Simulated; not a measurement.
# Which settings matter for the resistivity of LaC2 (I4/mmm)

One setting at a time: how far do λ and ρ(300 K) of LaC2 (I4/mmm) move? The first relaxation steps of the session are not shown, so no cell shown is the starting entry, unless a step says so.

Main program and level: unnamed code; DFT PBEsol, scalar-relativistic, plane waves, PAW.

**1. The cell after earlier relaxation steps**

Symmetry: I4/mmm, No. 139, tetragonal system. The conventional cell has a = 3.890 Å, b = 3.890 Å, c = 6.533 Å, α = 90.00°, β = 90.00°, γ = 90.00°. Nearest to La lie 10 C at 2.62 to 2.83 Å. Nearest to C lie 1 C at 1.29 Å and 5 La at 2.62 to 2.83 Å. Farther neighbours are not listed.

**2. Tight relaxation**

Residual forces and stress shift phonon frequencies, so the cell is relaxed again, with tight thresholds and the mesh and smearing of this input. Earlier relaxation steps are not shown.

The input, input.yaml:

```yaml
crystal:
  lattice:
    - [-1.9449940157, 1.9449940157, 3.2663983644]
    - [1.9449940157, -1.9449940157, 3.2663983644]
    - [1.9449940157, 1.9449940157, -3.2663983644]
  atoms:
    - { symbol: La, position: [0.0, 0.0, 0.0] }
    - { symbol: C, position: [0.4009543691, 0.4009543691, 0.0] }
    - { symbol: C, position: [0.5990456309, 0.5990456309, 0.0] }
kpoints:
  mp_grid: { grid: [9, 9, 9] }
hamiltonian:
  xc: pbesol
scf:
  occupations: { method: methfessel_paxton, width: 0.2 }
output:
  forces: true
  stress: true
  eigenvalues: true
relax:
  adjacent_minimum: "off"
  f_tol: 0.001
  max_steps: 60
  cell: { stress_tol: 0.01 }
```

Command:

```console
dft run input.yaml --threads 8 --pin off --max-ram 16384MiB --backend cpu --events-out ev --progress --plain --runs-dir out
```

Numbers of over 12 decimals in the logs are rounded to 6 here.

The log of the run:

```text
[the first part of the log is left out]
  E_paw        = -5519.084052  (= ΣΔE_a)
  E_vpaw       = -78.180829  (= ΣTr[D̂ρ^β])
  E_aug_tail   = 0.000013  (compensation charges beyond the density's cutoff)
  E_ewald      = -1074.853427
  E_core_change = 0.211710  (= ΣΔE_core)
  E_smearing   = -0.001950  (= −TS)
  E_closure    = 0.000000  (closes the sum)
  Σ components = -6655.031138   (vs F -6655.031138, Δ=0.00e0)
--- Forces (eV/Å), atoms counted from 1 ---
  atom   1  La    -0.00000000     0.00000000     0.00000000
  atom   2  C      0.00000000    -0.00000000     0.00000036
  atom   3  C     -0.00000000     0.00000000    -0.00000036
  max |Σ_I F_I| component: 1.48e-31 eV/Å
--- Stress (GPa, compression-positive) ---
        0.000202       0.000000       0.000000
        0.000000       0.000202       0.000000
        0.000000       0.000000      -0.000585
  P = ⅓ Tr σ = -0.0001 GPa (-0.001 kbar)
--- Band table (eV; the first three rows and the last of 75) ---
  k-point 0: bands = ["-21.6788", "-5.1844", "-5.1844", "-5.0620", "-4.0969", "5.7323", "5.7812", "7.4750", "7.4750", "10.4997", "10.4997", "11.1658", "12.6254", "13.2922"]
  k-point 1: bands = ["-21.6622", "-5.6272", "-5.2483", "-5.0899", "-3.5839", "5.6304", "5.8061", "6.8783", "7.4234", "10.0756", "11.0154", "11.6291", "12.8403", "13.2427"]
  k-point 2: bands = ["-21.6205", "-6.0798", "-5.4064", "-5.1616", "-3.1482", "5.5032", "5.7120", "6.5678", "7.4032", "9.3094", "12.0979", "12.4939", "13.0807", "13.1113"]
  k-point 74: bands = ["-21.6035", "-5.8471", "-5.6210", "-5.3415", "-3.7513", "5.2781", "7.0269", "7.1359", "7.9699", "10.1922", "12.9729", "13.0055", "13.1120", "13.1239"]
--- Relaxed structure (6 steps of the walk, 5 accepted, 2 SCFs on fresh bases) ---
  F+E_penalty+E_count = -6655.03113849 eV   max|allowed force component| = 3.635e-7 eV/Å   (the final SCF, on the basis selected at the relaxed cell)
  cell:  # Å, volume = 49.4497 Å³
    - [-1.945889, 1.945889, 3.264883]
    - [1.945889, -1.945889, 3.264883]
    - [1.945889, 1.945889, -3.264883]
  atoms:
    - { symbol: La, position: [0, 0, 0] }
    - { symbol: C, position: [0.400940, 0.400940, 0] }
    - { symbol: C, position: [0.599060, 0.599060, 0] }
```

It took 5.1 s on 8 threads of Arm Neoverse V1, shared host; peak memory 0.45 GiB; 30 s of CPU time.

Little changed from the start: no atom moved by 0.005 Å and no cell edge by 0.1 %.

Numbers from this step:

| Item | Value |
| --- | --- |
| pressure | -6.06e-5 GPa |
| volume per atom | 16.48 Å³ |
| metallic on mesh | yes |
| gap on the k-mesh | 0 eV |

The largest force is now zero by symmetry and the largest stress component 5.9e-4 GPa, small enough for phonons.

**3. Resistivity: k mesh 12×12×12**

The k mesh carries the ground state and the response; it alone departs from the middle rung (q 3×3×3, k 9×9×9, scattering 12×12×12, Methfessel–Paxton 0.2 eV or Gaussian 0.15 eV for a magnet, default cutoff).

The input, input.yaml:

```yaml
crystal:
  lattice:
    - [-1.9458893432, 1.9458893432, 3.264882709]
    - [1.9458893432, -1.9458893432, 3.264882709]
    - [1.9458893432, 1.9458893432, -3.264882709]
  atoms:
    - { symbol: La, position: [0.0, 0.0, 0.0] }
    - { symbol: C, position: [0.4009399493, 0.4009399493, 0.0] }
    - { symbol: C, position: [0.5990600507, 0.5990600507, 0.0] }
kpoints:
  mp_grid: { grid: [12, 12, 12] }
hamiltonian:
  xc: pbesol
scf:
  occupations: { method: methfessel_paxton, width: 0.2 }
output:
  eigenvalues: true
phonons:
  method: dfpt
  qmesh: [3, 3, 3]
  temperatures: { t_max: 1000, t_step: 50 }
  qpath:
    path:
      - [[0.0, 0.0, 0.0], [0.0, 0.0, 0.5], [0.25, 0.25, 0.25], [0.0, 0.5, 0.0], [0.0, 0.0, 0.0], [0.5, 0.5, -0.5], [0.33880576, 0.66119424, -0.33880576]]
      - [[-0.33880576, 0.33880576, 0.33880576], [0.0, 0.0, 0.0]]
      - [[0.0, 0.0, 0.5], [-0.17761151, 0.17761151, 0.5]]
      - [[0.5, 0.5, -0.17761151], [0.5, 0.5, -0.5]]
    npoints: 10
  electrical_resistivity:
    mesh: [12, 12, 12]
    temperatures: [20.0, 50.0, 80.0, 100.0, 150.0, 200.0, 273.0, 300.0, 400.0, 500.0, 600.0, 800.0]
  superconductivity: { mesh: [12, 12, 12], eliashberg_equations: false }
```

The log of the run:

```text
[...]
Crystal: 3 atoms, lattice volume = 49.450 Å³
Basis set: ecut = 420 eV, 967 PW (Γ), exchange–correlation on 60×60×60 points (8 copies of the dense FFT grid, shifted against one another)
Bands: 14, of which v1, the nominal top of the filled ones, is band 10 counted from 1 (9 counted from 0)
Symmetry: 16 space group operations
k-points: 163 of 1728
[...]
SCF iter   1: F=—  HF=-6655.037098 eV  |F-HF|=—  |Δ(HF+E_count)|=         —  Δρ=5.47e-3  dr2=1.79e-2  ethr=1.77e-3  ⟨swp⟩=4.1  Hψ=10090  notcnv=0
[...]
SCF iter   9: F=-6655.033020 eV  HF=-6655.033020 eV  |F-HF|=1.82e-12  |Δ(HF+E_count)|=  5.46e-12  S|Δr|=    0.00e0  Δρ=3.47e-8  dr2=7.96e-13  ethr=1.00e-12  ⟨swp⟩=5.6  Hψ=10128  notcnv=0
SCF 1 converged in 9 iterations: F = -6655.033020 eV  dr2 = 7.96e-13
[...]
phonons: the bands overlap, so this run is a metal and interpolates without the dipole-dipole term. If the crystal is really an insulator or semiconductor, its LO-TO splitting is missing
NSCF: frozen V_eff on 163 k-points
[...]
DFPT response loops at q = (0, 0, 0) (fractional): preconditioner auto → Kerker (q_TF=auto, 2.326 Å⁻¹) (partly filled bands, converged f_vac=0.000); β = 1.00, the filter's whole step (`scf.mixing.beta` (0.50) is not read by the response loops under this deck's `scf.mixing.preconditioner`; to damp them name `kerker` or `kerker_dos`, under which they read `scf.mixing.beta`, and type it under 1.00, their step now; both keys bind the ground state too); Broyden in place of MSR1
[...]
SCF iter   1: F=—  HF=-6655.037098 eV  |F-HF|=—  |Δ(HF+E_count)|=         —  Δρ=5.47e-3  dr2=1.79e-2  ethr=1.77e-3  ⟨swp⟩=4.1  Hψ=10090  notcnv=0
[...]
SCF iter   9: F=-6655.033020 eV  HF=-6655.033020 eV  |F-HF|=9.09e-13  |Δ(HF+E_count)|=  5.46e-12  S|Δr|=    0.00e0  Δρ=3.45e-8  dr2=7.97e-13  ethr=1.00e-12  ⟨swp⟩=2.1  Hψ=4496  notcnv=0
SCF 2 converged in 9 iterations: F = -6655.033020 eV  dr2 = 7.97e-13
[...]
SCF converged after 9 iterations
Stability not checked: this state was not tested for a lower state beside it, because cold or Methfessel-Paxton smearing, or corrected tetrahedra, fill the levels in a way that the test cannot read (fill_not_monotonic; see scf.lower_state_search)
Free energy (F): -6655.033020 eV
[...]
Internal energy: -6655.031565 eV  (E = F + TS)
E sigma→0 (E₀):  -6655.032656 eV
Entropy (-TS):   -0.001455 eV (-0.485 meV/atom)
Fermi energy:    10.613260 eV
[...]
--- Band table (eV; the first three rows and the last of 163) ---
  k-point 0: bands = [... 6 lower, 5.7875, 7.4778, 7.4778, 10.5028, 10.5028, 11.1618, 12.6241, 13.2915]
  k-point 1: bands = [... 6 lower, 5.8076, 7.0888, 7.4441, 10.2455, 10.8031, 11.4339, 12.7605, 13.2820]
  k-point 2: bands = [... 6 lower, 5.7706, 6.5948, 7.4009, 9.6978, 11.5526, 12.0777, 12.9908, 13.1514]
  k-point 162: bands = [... 6 lower, 7.3071, 7.3071, 8.0018, 9.8728, 13.0557, 13.0889, 13.1164, 13.1164]
--- Phonons (Γ-DFPT): 4 representative perturbations + reference (Σ response iterations 16) ---
  ASR residual: 6.984e-6 → 0.000e0 eV/Å²; symmetrization residual: 6.448e-8 eV/Å²
  ASR residual per site (eV/Å²): 4.19e-6 6.98e-6 6.98e-6
  Γ frequencies (cm⁻¹): 0.00 0.00 0.00 287.53 287.53 337.04 361.07 361.07 1654.30
--- Phonons (arbitrary-q DFPT): 6 irreducible q on the 3×3×3 mesh ---
  q = [0.0000, 0.0000, 0.0000] (star 1, of the zone-centre solve; hermiticity 2.06e-9, symmetrization 1.02e-15): -0.00 -0.00 0.00 287.53 287.53 337.04 361.07 361.07 1654.30
  q = [0.0000, 0.0000, 0.3333] (star 4, 4 solved perturbations in 2892 linear systems a pass and spin channel, the states on 936 of 1728 k-point pairs; hermiticity 6.15e-10, symmetrization 1.04e-14): 68.10 83.35 117.17 269.40 310.79 318.08 331.34 349.29 1623.09
  q = [0.0000, 0.3333, 0.0000] (star 8, 6 solved perturbations on 936 of 1728 k-point pairs; hermiticity 1.17e-9, symmetrization 9.39e-14): 77.93 107.54 111.92 288.23 299.54 350.00 351.47 368.64 1610.93
[...]
sum rule: each row above includes the acoustic sum rule's correction from the zone centre's row sums; it moved no ω² by more than (0.40 cm⁻¹)²
  mesh force constants: q→R imaginary residual 0.00e0; ASR residual 6.984e-6 → 0.000e0 eV/Å²; symmetrization residual 1.421e-14 eV/Å²
  interpolated dispersion: 94 rows × 9 modes
  density of states and harmonic sums: on the 18×18×24 q-mesh, interpolated from the force constants of a 3×3×3 supercell (no non-analytic term)
  largest difference from the sums on the solved wave vectors: F 2.89e-2 eV, S 3.84e-5 and C_V 9.59e-6 eV/K
  zero-point energy: 0.218078 eV/cell   skipped modes (ω ≤ 0): 3   left out of the sums: 4.29e-5 of the cell's modes: C_V's classical limit lies that fraction below 3 k_B per atom; for a crystal, a wire or a layer, F and S can be off by more, and a phonons.interpolated_qmesh denser along its periods is the remedy for the sampling
--- Electrical resistivity: potentials and phonons of a 3×3×3 supercell ---
  scattering by harmonic phonons alone, with no dipole-dipole term; scattering by other electrons, impurities, surfaces and spin disorder is left out, and so is spin–orbit coupling
  the resistivity is that of a variational response, whose dependence on the energy is improved iteratively
  at the Fermi level of each mesh (of a tensor a third of its trace):
           mesh   spin    states/(eV spin)  plasma energy (eV)         λ      λ_tr    ħω_log (meV)
       12×12×12                     0.5207              5.6063    0.4836    0.4975          21.171
          6×6×6                     0.6382              5.3931    0.5711    0.5970          21.343
          3×3×3                     0.4708              5.3153    0.3792    0.4127          24.016
  resistivity on the deck's mesh, µΩ·cm:
     T (K)       trace/3  mesh converged            xx            yy            zz    lowest order   relaxation time
     20.00     1.6920e-2              no     1.8968e-2     1.8968e-2     1.2826e-2       4.2994e-2         1.8553e-2
     50.00     7.5161e-1              no     8.5550e-1     8.5550e-1     5.4384e-1       9.3593e-1         7.1458e-1
     80.00      2.1755e0              no      2.4814e0      2.4814e0      1.5638e0        2.3965e0          2.0185e0
    100.00      3.3019e0              no      3.7662e0      3.7662e0      2.3734e0        3.5681e0          3.0633e0
    150.00      6.5684e0              no      7.4910e0      7.4910e0      4.7231e0        6.9137e0          6.1163e0
    200.00      1.0068e1              no      1.1480e1      1.1480e1      7.2437e0        1.0443e1          9.3941e0
    273.00      1.5128e1              no      1.7246e1      1.7246e1      1.0893e1        1.5558e1          1.4134e1
    300.00      1.6965e1              no      1.9338e1      1.9338e1      1.2219e1        1.7424e1          1.5854e1
    400.00      2.3649e1              no      2.6946e1      2.6946e1      1.7056e1        2.4242e1          2.2109e1
    500.00      3.0214e1              no      3.4407e1      3.4407e1      2.1829e1        3.0967e1          2.8243e1
    600.00      3.6702e1              no      4.1770e1      4.1770e1      2.6567e1        3.7634e1          3.4298e1
    800.00      4.9488e1              no      5.6256e1      5.6256e1      3.5950e1        5.0845e1          4.6211e1
  mean free path at 20 K (of a tensor a third of its trace): 11293 nm by what each carries, 7742 by the Fermi surface alone
  Hall coefficient in a weak field at 20 K (a third of the trace): -3.702e-10 m³/C (as a tensor it moves by 11.3 % between the two finest meshes); by each state's relaxation time: -3.722e-10 m³/C; by a constant relaxation time: -2.749e-10 m³/C
[...]
the resistivity times a path that all electrons share, by the Fermi surface of the deck's mesh alone (a third of the trace): 1.308e-15 Ω·m²
  not converged in the mesh (λ; λ_tr; the resistivity at 20 K by 74.14 %; the resistivity at 50 K by 42.13 %; the resistivity at 80 K by 37.51 %; the resistivity at 100 K by 36.50 %; the resistivity at 150 K by 35.58 %; the resistivity at 200 K by 35.38 %; the resistivity at 273 K by 35.54 %; the resistivity at 300 K by 35.66 %; the resistivity at 400 K by 36.14 %; the resistivity at 500 K by 36.42 %; the resistivity [...]
  vibrations of 27 cells: unjudged by the run; compare a larger repeat
  the changes of the potential over all sites missed a rigid shift's by 0.00 % (the site terms' by 0.01 %)
--- Superconductivity: potentials and phonons of a 3×3×3 supercell ---
  pairing by harmonic phonons, in the closed forms alone; spin fluctuations are left out, and so is spin–orbit coupling
           mesh         λ    ħω_log (meV)  μ* declared at (meV)
       12×12×12    0.4836          21.171               42.116
          6×6×6    0.5711          21.343               42.555
          3×3×3    0.3792          24.016               43.668
  λ by the species' shares of the modes' patterns: La 0.2475, C 0.2361
  transition temperature on the deck's mesh (K), isotropic and anisotropic, restricted to the Fermi surface (FSR) and over the full bandwidth (FBW), and the last with the density of states resolved in a narrower window:
        μ*   McMillan   Allen–Dynes      iso. FSR      iso. FBW    aniso. FSR    aniso. FBW  narrow window
      0.08      3.517         3.612             -             -             -             -              -
      0.10      2.609         2.672             -             -             -             -              -
      0.12      1.845         1.886             -             -             -             -              -
      0.13      1.519         1.551             -             -             -             -              -
      0.14      1.230         1.254             -             -             -             -              -
      0.16      0.759         0.773             -             -             -             -              -
      0.20      0.207         0.210             -             -             -             -              -
  not judged without the Eliashberg equations: between neighbouring meshes, the two finest first, λ moves by 18.08 % and 33.60 %
  vibrations of 27 cells: unjudged by the run; compare a larger repeat
[...]
```

It took 8.6 min on 8 threads; peak memory 5 GiB.

Reading the cycles: dr2 is the Hartree energy of the density residual (eV), the measure of convergence; HF is the Harris–Foulkes estimate of the energy, which meets the free energy F at convergence.

This step gave:

| Item | Value |
| --- | --- |
| zero point energy | 0.2181 eV/cell |
| share of imaginary modes in the plain interpolation between solved wavevectors | 0 |
| highest frequency, solved or plainly interpolated | 1654 cm⁻¹ |
| Debye temperature (second moment) | 1095 K |
| resistivity at 300 K | 16.97 μΩ cm, mean of the axes |
| coupling constant λ | 0.4836 |
| density of states at the Fermi level | 0.5207 states/eV a spin and cell |
| log mean phonon energy ħω_log | 21.17 meV |
| transport coupling constant λ_tr | 0.515, 0.515, 0.4625 (xx, yy, zz) |
| Drude plasma energy | 5.245, 5.245, 6.268 eV (xx, yy, zz) |
| resistivity times mean free path | 14.6, 14.6, 10.05 × 10⁻¹⁶ Ω m² (xx, yy, zz) |
| second-moment phonon energy ħω₂ | 42.12 meV |

Solved on the 3×3×3 mesh alone; all other wavevectors are interpolated. Phonon branches along the path, in cm⁻¹:

| point | branch 1 | branch 2 | branch 3 | branch 4 | branch 5 | branch 6 | branch 7 | branch 8 | branch 9 |
| --- | --- | --- | --- | --- | --- | --- | --- | --- | --- |
| Γ | 0 | 0 | 0 | 288 | 288 | 337 | 361 | 361 | 1654 |
| halfway | 54 | 67 | 107 | 274 | 316 | 319 | 341 | 351 | 1637 |
| X | 82 | 103 | 128 | 264 | 294 | 301 | 336 | 349 | 1605 |
| halfway | 103 | 109 | 119 | 266 | 282 | 343 | 364 | 365 | 1591 |
| P | 107 | 107 | 117 | 270 | 270 | 382 | 382 | 391 | 1577 |
| halfway | 100 | 108 | 124 | 278 | 291 | 367 | 370 | 382 | 1582 |
| N | 87 | 113 | 127 | 287 | 304 | 351 | 357 | 380 | 1587 |
| halfway | 66 | 93 | 96 | 289 | 293 | 345 | 353 | 362 | 1630 |
| Γ | 0 | 0 | 0 | 288 | 288 | 337 | 361 | 361 | 1654 |
| halfway | 38 | 38 | 125 | 279 | 279 | 353 | 372 | 372 | 1616 |
| M | 85 | 85 | 137 | 285 | 285 | 310 | 310 | 348 | 1595 |
| halfway | 89 | 96 | 130 | 287 | 297 | 307 | 310 | 340 | 1589 |
| S | 94 | 104 | 111 | 293 | 293 | 307 | 318 | 338 | 1585 |
| jump to S0 | 94 | 104 | 111 | 293 | 293 | 307 | 318 | 338 | 1585 |
| halfway | 41 | 79 | 113 | 299 | 304 | 325 | 326 | 348 | 1634 |
| Γ | 0 | 0 | 0 | 288 | 288 | 337 | 361 | 361 | 1654 |
| jump to X | 82 | 103 | 128 | 264 | 294 | 301 | 336 | 349 | 1605 |
| halfway | 82 | 112 | 125 | 272 | 286 | 300 | 337 | 348 | 1599 |
| R | 87 | 115 | 118 | 273 | 293 | 296 | 337 | 341 | 1588 |
| jump to G | 87 | 115 | 118 | 273 | 293 | 296 | 337 | 341 | 1588 |
| halfway | 96 | 100 | 122 | 287 | 290 | 304 | 324 | 334 | 1584 |
| M | 85 | 85 | 137 | 285 | 285 | 310 | 310 | 348 | 1595 |

The phonon branches as a text plot (rows in cm⁻¹; labels by their first letter):

```
   1620 |***********       *******************  ***********   ***
   1551 |           *******                   **           ***
   1482 |
   1413 |
   1344 |
   1275 |
   1206 |
   1137 |
   1068 |
    999 |
    931 |
    862 |
    793 |
    724 |
    655 |
    586 |
    517 |
    448 |
    379 |***********************************      ********      *
    310 |************  ******************************************
    241 |    ************                               ** **
    172 |
    103 |  **********************    *****************  *********
     34 |******                 *********        *******
         Γ        X  P      N      Γ       M  S|S     Γ|X R|G   M
```

The Eliashberg function α²F has structure finer than the step of the table below, so its rows give means over 5 meV, whole bins alone (the curve runs from 0.801 to 204 meV). Peaks (meV: height): α²F 13.6: 0.309, 36.1: 0.327, 44.1: 0.583, 196.3: 0.326; α²F tr 13.6: 0.396, 36.1: 0.301, 44.1: 0.621, 196.3: 0.455.

The Eliashberg function α²F by phonon energy; means over each step:

| phonon energy (meV) | α²F | α²F tr |
| --- | --- | --- |
| 5 | 0.0170 | 0.00759 |
| 10 | 0.112 | 0.118 |
| 15 | 0.168 | 0.205 |
| 20 | 0.00102 | 0.00101 |
| 25 | 0 | 0 |
| 30 | 0.00596 | 0.00476 |
| 35 | 0.228 | 0.215 |
| 40 | 0.259 | 0.265 |
| 45 | 0.375 | 0.386 |
| 50 | 0.00718 | 0.00765 |
| 55 | 0 | 0 |
| 60 | 0 | 0 |
| 65 | 0 | 0 |
| 70 | 0 | 0 |
| 75 | 0 | 0 |
| 80 | 0 | 0 |
| 85 | 0 | 0 |
| 90 | 0 | 0 |
| 95 | 0 | 0 |
| 100 | 0 | 0 |
| 105 | 0 | 0 |
| 110 | 0 | 0 |
| 115 | 0 | 0 |
| 120 | 0 | 0 |
| 125 | 0 | 0 |
| 130 | 0 | 0 |
| 135 | 0 | 0 |
| 140 | 0 | 0 |
| 145 | 0 | 0 |
| 150 | 0 | 0 |
| 155 | 0 | 0 |
| 160 | 0 | 0 |
| 165 | 0 | 0 |
| 170 | 0 | 0 |
| 175 | 0 | 0 |
| 180 | 0 | 0 |
| 185 | 0 | 0 |
| 190 | 0 | 0 |
| 195 | 0.116 | 0.160 |
| 200 | 0.0997 | 0.115 |

Resistivity, by row:

| T (K) | ρ_xx (μΩ cm) | ρ_yy | ρ_zz | ρ by Ziman's lowest order, mean | ρ by relaxation times, mean | within 2 % of the coarser mesh |
| --- | --- | --- | --- | --- | --- | --- |
| 20 | 0.01897 | 0.01897 | 0.01283 | 0.04299 | 0.01855 | no |
| 50 | 0.8555 | 0.8555 | 0.5438 | 0.9359 | 0.7146 | no |
| 80 | 2.481 | 2.481 | 1.564 | 2.397 | 2.018 | no |
| 100 | 3.766 | 3.766 | 2.373 | 3.568 | 3.063 | no |
| 150 | 7.491 | 7.491 | 4.723 | 6.914 | 6.116 | no |
| 200 | 11.48 | 11.48 | 7.244 | 10.44 | 9.394 | no |
| 273 | 17.25 | 17.25 | 10.89 | 15.56 | 14.13 | no |
| 300 | 19.34 | 19.34 | 12.22 | 17.42 | 15.85 | no |
| 400 | 26.95 | 26.95 | 17.06 | 24.24 | 22.11 | no |
| 500 | 34.41 | 34.41 | 21.83 | 30.97 | 28.24 | no |
| 600 | 41.77 | 41.77 | 26.57 | 37.63 | 34.3 | no |
| 800 | 56.26 | 56.26 | 35.95 | 50.84 | 46.21 | no |

[end of part 1 of 6]

[Logs are printed without paths, hosts, clocks, repeated set-up lines and the standing remarks that a program may print on its own settings, such as how far it seeks lower states.]

[Hosts, paths, dates, database ids (printed as entryN), source tags and the programs' standing remarks are cut or masked in the printed files.]
